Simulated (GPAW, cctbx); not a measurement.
## Zn3CdSe4: deformation density and structure factors from DFT

Question: by how much does bonding change the structure factors of Zn3CdSe4?

The cell is our own: ordered zincblende alloy in the eight-atom cube, 1 of 4 Zn sites given to Cd. All numbers below are calculated.

## 1. Relax the structure

The density hangs on the geometry, so cell and atoms are relaxed first, with the symmetry held. The cutoff is set higher than for the density because stress converges slowly with plane waves.

Settings: GPAW 26.7.0, PBE, 650 eV, 4×4×4 k-points, Fermi–Dirac width 0.02 eV, BFGS to 0.02 eV/Å.

```text
cell
1.0
     5.857500000    0.000000000    0.000000000
     0.000000000    5.857500000    0.000000000
     0.000000000    0.000000000    5.857500000
Cd Se Zn
1 4 3
Direct
0.000000000 0.000000000 0.000000000
0.250000000 0.250000000 0.250000000
0.250000000 0.750000000 0.750000000
0.750000000 0.250000000 0.750000000
0.750000000 0.750000000 0.250000000
0.000000000 0.500000000 0.500000000
0.500000000 0.000000000 0.500000000
0.500000000 0.500000000 0.000000000
```

```console
$ OMP_NUM_THREADS=1 mpirun -n 4 gpaw python run.py > gpaw.log
```

```text
BFGS:    0      -23.677069        1.200584
BFGS:    1      -23.752334        0.993246
BFGS:    2      -23.928914        0.111183
BFGS:    3      -23.931555        0.055246
...
BFGS:    6      -23.932568        0.030986
BFGS:    7      -23.932935        0.023003
BFGS:    8      -23.933048        0.006908
cell  5.8452 5.8452 5.8452  90.00 90.00 90.00
volume 199.714 A^3, largest force 0.004 eV/A, largest stress 0.01 GPa
```

After 8 steps the volume has changed by -0.6 % and the energy by -0.256 eV; the largest stress left is 0.01 GPa. It took 3.5 min on 4 cores of Arm Neoverse V2 (shared host), peak memory 1.3 GiB.

Relaxed structure: P-43m (no. 215), a = 5.8452 Å, b = 5.8452 Å, c = 5.8452 Å, α = 90.00°, β = 90.00°, γ = 90.00°.

```
atom  mult.       x       y       z
 Cd1      1       0       0       0
 Se1      4  0.2610  0.2610  0.2610
 Zn1      3       0     1/2     1/2
```

## 2. The all-electron density

X-rays see the whole electron density, so the PAW density is rebuilt with its core regions. Subtracting spherical free atoms from the same code cancels the cores and leaves the deformation density Δρ, the part due to bonding.

Settings: PBE, 600 eV, 4×4×4 k-points, Fermi–Dirac width 0.02 eV; primitive cell of 8 atoms.

```console
$ OMP_NUM_THREADS=1 mpirun -n 4 gpaw python run.py > gpaw.log
```

```text
|iter:   1|       0s |  -24.944170 | +0.63 |       |
|iter:   2|       2s |  -24.763706 | -0.59 | -1.21 |
|iter:   3|       4s |  -23.961809 | -0.59 | -1.26 |
...
|iter:  13|      22s |  -23.931898c| -6.84 | -6.41c|
|iter:  14|      24s |  -23.931898c| -7.31 | -6.42c|
|iter:  15|      25s |  -23.931898c| -7.93c| -6.68c|
```

```text
grid (70, 70, 70)  electrons 274.000  moved by bonding 1.619 e
deformation density beyond 0.5 A of the nuclei: max 0.108, min -0.071 e/A^3
atom        x       y       z   Voronoi charge  moment
Cd1    0.0000  0.0000  0.0000      0.299       0.00
Se2    0.2610  0.2610  0.2610     -0.257       0.00
Se3    0.2610  0.7390  0.7390     -0.257       0.00
Se4    0.7390  0.2610  0.7390     -0.257       0.00
Se5    0.7390  0.7390  0.2610     -0.257       0.00
Zn6    0.0000  0.5000  0.5000      0.244       0.00
Zn7    0.5000  0.0000  0.5000      0.244       0.00
Zn8    0.5000  0.5000  0.0000      0.244       0.00
mean inner potential of superposed free atoms 13.266 V
total magnetic moment 0.000 muB
```

Deformation density in a plane through the shortest contact of the Se atom at the origin, in 0.01 e/Å³ (clipped at ±99); x from -1.6 to 4.1 Å, y from 2.4 down to -2.4 Å:

```text
 -7   .   .  -2  -5  -3  -1  -1  -1  -1  -1  -1   0   0   0   0
 -6   .   .  -4  -5  -2  -1  -1  -1  -1  -1  -1   0   0   0   0
 -4  -6  -6  -3   1   1   0   0  -1  -1  -1  -1  -1   0   0   0
 -1   0   3   8   7   3   1   0  -1  -2  -3  -2  -2  -1  -1   0
  0   2   6   9   6   2   2   3   1  -3  -5  -5  -5  -2  -1  -1
  0   0   1   0   .  -2   3   7   3  -5  -2   .  -4  -5  -2  -1
  0  -1  -2  -2   .   .   4  10   4  -7   .   .  -3  -5  -3  -1
  0   0   0  -2   .  -2   3   7   3  -6  -3   .  -5  -4  -2  -1
  0   1   2   2  -1  -2   0   2   1  -3  -5  -5  -1   2   1   0
  0   0   1   2   1   0   0   0   0  -1   0   5   9   8   4   1
 -1   0   0   0   0   0   0   0   0   0   2   5   8   4   1   2
 -1  -1  -1   0   0   0   0   0   0   0   0   0  -1   .  -2   3
 -1  -1  -1  -1   0   0   0   0   0   0   0  -1  -2   .   .   4
```

Atoms in or within 0.15 Å of the plane: Se (0.0, 0.0), Zn (2.5, 0.0), Zn (-0.9, 2.3) Å. Dots mark points within about 0.45 Å of a nucleus; large values next to them are atomic features.

Se gains most (-0.26 e) and Cd loses most (+0.30 e); Se is the most electronegative element, but the order of the others doesn't follow electronegativity. Such charges fall far short of formal ones, since overlapping free atoms already put density on their neighbours. Along the shortest contact from the Se atom at the map's origin, Se–Zn at 2.50 Å, Δρ is +0.09 e/Å³ at the midpoint and highest, +0.10, 1.00 Å from Se (points within 0.5 Å of a nucleus left out): a bond charge, the mark of covalency, pulled towards Se. At the midpoints of other shortest contacts it is +0.06 (Cd–Se, 2.64 Å) e/Å³. Point values carry grid noise of about 0.01 e/Å³. The run needed 15 iterations, 33 s.

## 3. From the density to structure factors

The Fourier components of Δρ, added to those of the free atoms, give the static X-ray structure factors; the Mott–Bethe relation turns them into the Fourier components V of the potential that fast electrons feel.

```text
static structure factors of the conventional cell: F in electrons, V (Mott-Bethe) in volts
   h  k  l      d  |F| table  |F| free   |F| DFT   change   |V| free  |V| DFT  change %
   0  1  0  5.8452     8.250     8.273     8.211   -0.062     0.242    0.291     20.2
   0  1  1  4.1332    17.025    17.040    17.051    0.011     0.632    0.628     -0.7
   1  1  1  3.3747   167.423   167.452   167.708    0.256     6.696    6.622     -1.1
   0  2  0  2.9226     4.917     4.717     4.075   -0.642     0.277    0.151    -45.4
   0  2  1  2.6141    22.351    22.381    22.409    0.028     0.776    0.771     -0.6
   1  2  1  2.3863    20.182    20.214    20.204   -0.010     0.694    0.695      0.2
   0  2  2  2.0666   204.053   203.620   203.330   -0.290     6.644    6.673      0.4
   1  2  2  1.9484     6.909     6.984     7.061    0.077     0.188    0.181     -3.5
   0  3  0  1.9484    33.825    33.892    33.890   -0.002     1.061    1.061      0.0
   0  3  1  1.8484    11.700    11.784    11.832    0.049     0.335    0.331     -1.1
   1  3  1  1.7624   135.068   134.656   134.305   -0.351     4.043    4.068      0.6
   2  2  2  1.6874     5.021     4.675     4.975    0.300     0.079    0.076     -3.5
   0  3  2  1.6212     6.462     6.342     6.280   -0.062     0.209    0.213      1.8
   1  3  2  1.5622    18.180    18.231    18.252    0.021     0.496    0.495     -0.2
```

The largest X-ray change is -0.64 e on 020, 13.6 % of |F|. For electrons V goes as (Z − F)/g², so a change of F counts against Z − F, which is small at low angle and wherever the atoms' terms cancel: |V| of 020 moves by -45.4 % (0.28 to 0.15 V) against -13.6 % in |F|. The last three rows still change by up to 0.30 e; the table stops while the angles are still low. The tabulated Hartree–Fock atoms differ from the free DFT atoms by up to 0.43 e, so the choice of reference atom matters too.

## 4. Answer

Bonding moves 1.62 e in the primitive cell of Zn3CdSe4 and changes the structure factors of the conventional cell in the table above by at most 0.64 e (020, 13.6 %). The shortest bond, Se–Zn, has Δρ = +0.09 e/Å³ at its midpoint, a covalent bond charge. Limits: static density, frozen cores, no spin–orbit coupling.

[Outputs are excerpts: Python notices, other lines and further rows are left out; steps that failed or that the build refused (PBEsol, TPSS) are not shown.]

[Logs are printed without paths, hosts, clocks, repeated set-up lines and the standing remarks that a program may print on its own settings, such as how far it seeks lower states.]
